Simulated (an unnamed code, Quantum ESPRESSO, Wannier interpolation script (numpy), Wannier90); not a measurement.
# free-standing square Rh monolayer, spacing 2.904 A: anomalous Hall and Nernst conductivities from Wannier functions, part 3 of 3

How large a transverse current does the Berry curvature of free-standing square Rh monolayer, spacing 2.904 A drive, and how does it follow the filling?

unnamed code; PBE, plane waves, spinors with spin–orbit coupling; Wannier interpolation.

So far, Hall conductivity along the spin axis (e²/h): step 4 (Berry-phase sums) 1.00.

## Step 5: A changed input

Level of this step: Wannier interpolation of PBE plane-wave DFT on spinors with spin-orbit coupling, norm-conserving fully relativistic potentials; rigid bands, intrinsic parts; majority spin along the axis (Wannier interpolation script (numpy)).

The frozen window is ended under the Fermi energy on purpose, to show what it protects.

File berry.in:

```
seed = w
model = projections
fermi_energy = -2.05051
temperature = 300
threads = 2
electrons = 9
moments = -0.000 0.000 1.342
meshes = 55 55 1  120 120 1
reduce_mesh = true
outer_window = -5.72 35.66
subspace_iterations = 15
spread_steps = 150
start = atomic
l_leaves_out = 2  # p shells of the metals
broadening = 0.2
frozen_window = -5.72 -3.55
bands_file = bands.tsv
path = 0 0 0  0 0.5 0  0.5 0.5 0  0 0 0
check_window = 1.5
```

Launch:

```sh
$ python berry.py berry.in
```

The log of the run:

```text
Wannier interpolation of Berry-phase quantities

 bands 138, functions 18, k-points 25 (5 5 1), neighbours 6
 states in the outer window: 110 to 129; frozen: 3 to 5
 subspace: Omega_I = 14.4037 A^2 after 15 iterations; least singular value of the projections 9.30e-02; spread descent 150 steps; share on the trial orbitals 0.9246
 total spread 18.4365 A^2
   n      centre (A)                     spread (A^2)
   1   -0.0122    0.0096    6.0717     1.1085
   2   -0.0007    0.0001    6.0682     1.1182
   3   -0.0141    0.0104    7.9320     1.1091
   4   -0.0027    0.0056    7.9389     1.1191
   5   -0.4554   -0.4750    6.9938     1.1484
   6   -0.4869   -0.4796    6.9912     1.1695
[...]
sums are averaged over 16 operations of the point group (8 with time reversal)
 Fermi level of the model for 9 electrons at 300 K: -1.9288 eV (+122 meV from the typed one)

 bands on the path within 1.5 eV of the Fermi level: miss against the run's own, r.m.s. 88.0 meV, largest 491 meV (622 levels)
 model ready after 4 s

 anomalous Hall conductivity at the Fermi level (S/cm)
   mesh            T = 0: yz          zx          xy    |  T: yz          zx          xy       seconds   points summed
   55   55    1          0.0         0.0       267.0  |         0.0         0.0       250.0       0.8      3025
  120  120    1          0.0         0.0       263.5  |         0.0         0.0       244.8       0.6      2275
 mesh 55 55 1: spin Hall z:xy x:yz y:zx      97.8       2.6       6.1; orbital     368.1    -241.3    -166.7; Nernst   0.000   0.000   1.836
 mesh 120 120 1: spin Hall z:xy x:yz y:zx      90.0       2.6       6.9; orbital     373.4    -241.3    -168.0; Nernst   0.000   0.000   1.967
 largest part removed by the averaging on the shifted mesh 55 55 1 (noise of model and mesh): ahc 0, shc 48, ohc 9

 at the Fermi level, T = 300 K: states below 9.000, density of states 2.733 /eV a cell
 anomalous Nernst conductivity yz zx xy (A/(m K)):     0.000     0.000     1.967
 plasma energies xx yy zz (eV):    3.242    3.242    0.000
 spin moment of the model (muB):    0.000    0.000    1.546
 orbital moment about the atoms (muB):   0.0000   0.0000   0.2676
 spin Hall conductivity ((hbar/e) S/cm); rows current, columns field
   x         0.0        0.0        0.0
             0.0        0.0        2.6
             0.0       -6.9        0.0
   y         0.0        0.0       -2.6
             0.0        0.0        0.0
             6.9        0.0        0.0
   z         0.0       90.0        0.0
           -90.0        0.0        0.0
             0.0        0.0        0.0
 orbital (atom-centred) Hall conductivity ((hbar/e) S/cm); rows current, columns field
   x         0.0        0.0        0.0
             0.0        0.0     -241.3
             0.0      168.0        0.0
   y         0.0        0.0      241.3
             0.0        0.0        0.0
          -168.0        0.0        0.0
   z         0.0      373.4        0.0
          -373.4        0.0        0.0
             0.0        0.0        0.0
[...]
done after 5 s
```

Run time: 5.4 s. Hardware: 2 threads of Arm Neoverse V2, shared host; peak memory 0.26 GiB.

Numbers from this step:

```yaml
gauge_invariant_spread: 14.40 Å²
miss_along_the_path_near_the_fermi_energy_r_m_s: 0.08799 eV
miss_along_the_path_near_the_fermi_energy_largest: 0.4905 eV
total_spread: 18.44 Å²
```

The miss along the path goes from 7.5 to 88 meV r.m.s. This model isn't held to the run's states at the Fermi energy, so its sums don't count.

## Step 6: Another try

One choice of the model is changed to see whether the results hang on it: no averaging over the point group.

Changes to berry.in since step 5:

```diff
@@ -7,5 +7,5 @@
 moments = -0.000 0.000 1.342
-meshes = 55 55 1  120 120 1
-reduce_mesh = true
+meshes = 55 55 1
 outer_window = -5.72 35.66
+frozen_window = -5.72 0.95
 subspace_iterations = 15
@@ -15,3 +15,4 @@
 broadening = 0.2
-frozen_window = -5.72 -3.55
+symmetrise = false
+reduce_mesh = false
 bands_file = bands.tsv
```

Launch:

```sh
$ python berry.py berry.in
```

The log of the run:

```text
Wannier interpolation of Berry-phase quantities

 bands 138, functions 18, k-points 25 (5 5 1), neighbours 6
 states in the outer window: 110 to 129; frozen: 10 to 14
 subspace: Omega_I = 15.4623 A^2 after 15 iterations; least singular value of the projections 9.31e-02; spread descent 43 steps; share on the trial orbitals 0.9346
 total spread 25.7442 A^2
   n      centre (A)                     spread (A^2)
   1    0.0000    0.0000    7.0000     1.9846
   2    0.0000    0.0000    7.0003     1.9906
   3    0.0000    0.0000    7.0000     2.3973
   4    0.0000    0.0000    6.9997     2.4586
   5    0.0000    0.0000    7.0000     2.1062
   6    0.0000    0.0000    7.0000     2.1577
[...]
sums are averaged over 1 operations of the point group (0 with time reversal)
 Fermi level of the model for 9 electrons at 300 K: -2.0274 eV (+23 meV from the typed one)

 bands on the path within 1.5 eV of the Fermi level: miss against the run's own, r.m.s. 7.5 meV, largest 47 meV (645 levels)
 model ready after 3 s

 anomalous Hall conductivity at the Fermi level (S/cm)
   mesh            T = 0: yz          zx          xy    |  T: yz          zx          xy       seconds   points summed
   55   55    1          0.0         0.0       310.6  |         0.0         0.0       285.7       0.7      3025
 mesh 55 55 1: spin Hall z:xy x:yz y:zx     117.5      -0.4      -2.1; orbital     448.8    -241.5    -138.6; Nernst   0.000   0.000   1.585
 largest part removed by the averaging on the shifted mesh 55 55 1 (noise of model and mesh): ahc 0, shc 0, ohc 0

 at the Fermi level, T = 300 K: states below 9.000, density of states 2.657 /eV a cell
 anomalous Nernst conductivity yz zx xy (A/(m K)):     0.000     0.000     1.585
 plasma energies xx yy zz (eV):    3.238    3.348    0.000
 spin moment of the model (muB):    0.000    0.000    1.571
 orbital moment about the atoms (muB):   0.0000   0.0000   0.2711
 spin Hall conductivity ((hbar/e) S/cm); rows current, columns field
   x         0.0        0.0        0.0
             0.0        0.0       -0.4
             0.0        2.1        0.0
   y         0.0        0.0        0.4
             0.0        0.0        0.0
            -2.1        0.0        0.0
   z         0.0      117.5        0.0
          -117.6        0.0        0.0
             0.0        0.0        0.0
 orbital (atom-centred) Hall conductivity ((hbar/e) S/cm); rows current, columns field
   x         0.0        0.0        0.0
             0.0        0.0     -241.5
            -0.3      139.4        0.0
   y         0.0        0.0      241.4
             0.0        0.0        0.0
          -138.6       -0.1        0.0
   z        -0.1      448.8        0.0
          -447.3       -0.1        0.0
             0.0        0.0        0.0
 Berry curvature dipole D_ab:   0.0000   0.0000  -0.0024   0.0000   0.0000  -0.0082   0.0000   0.0000   0.0000

[...]
done after 4 s
```

Elapsed: 4.2 s, on 2 threads; peak memory 0.26 GiB; 5.3 s of CPU time.

Read from the output:

```
gauge-invariant spread                             : 15.46 Å²
miss along the path near the Fermi energy, r.m.s.  : 0.007450 eV
miss along the path near the Fermi energy, largest : 0.04683 eV
total spread                                       : 25.74 Å²
```

On the same mesh the Hall value goes from 1.03 to 1.03 e²/h, a change of 0.011 %, so on this mesh it hardly hangs on this choice. The Nernst value goes from 2.2 to 2.2 nA/K.

## Step 7: Size in conductance quanta

The log gives 278.1 S/cm for a cell 14.00 Å high. A sheet's conductance is that value times the height: 278.1 S/cm × 14.00×10⁻⁸ cm = 3.894×10⁻⁵ S. One quantum is e²/h = 3.874×10⁻⁵ S, so the sheet carries 1.005 e²/h, whatever the vacuum. The Fermi energy cuts bands here, so a value near a whole number is no sign of quantisation.

## Step 8: What came out

```
state                                                     : ferromagnetic
anomalous Hall conductivity at 300 K, σ_xy                : 1.005 e²/h
anomalous Nernst conductivity at 300 K, α_xy              : 2.37 nA/K
spin Hall conductivity z:xy (spin:current,field) at 300 K : 0.406 (hbar/e) e²/h
Wannier functions                                         : 18, miss along the path 7.5 meV r.m.s. near the Fermi energy
```

**Reading.** At 300 K the intrinsic Hall conductivity of the sheet is 1.00 e²/h. The spin Hall conductivity z:xy is 0.406 (hbar/e) e²/h. Within ±1.0 eV this spin Hall component is largest in size, about 0.74, with the Fermi energy shifted by 0.25 eV, and it changes sign in that range; away from zero shift the mesh wasn't checked. A shift of the Fermi energy by ±0.1 eV moves the largest component between 0.494 and 1.33 e²/h, so doping, disorder or another functional can change it much. Leaving out the off-diagonal position elements (the tight-binding limit) moves the Hall vector by 0.99 %. The curvature is concentrated in small spots (up to 576 Å² on the map), which is why the sums need dense meshes. In the results only the spin Hall component with the spin along the moments is given; where spin–orbit splittings are small, it also hangs on the damping of close pairs (0.02 eV here). Only the intrinsic part is computed; wherever there are carriers, scattering adds side-jump and skew parts of either sign. The typed magnetic state was kept; it was not shown to be the lowest, and a real sample may order otherwise. The atoms were not relaxed.

[Logs and program files are shortened in this print: banners, set-up blocks, solver, clock and traceback lines can be left out without a mark of their own.]

[Logs are printed without paths, hosts, clocks, repeated set-up lines and the standing remarks that a program may print on its own settings, such as how far it seeks lower states.]

[Hosts, paths, dates, database ids (printed as entryN), source tags and the programs' standing remarks are cut or masked in the printed files.]

[Where a cell is said to come from a database of computed structures, the database is the Materials Project.]

[Lattice constants of own cells that a recipe calls measured were typed without a cited source.]

[This study's Quantum ESPRESSO runs used version 7.5.]
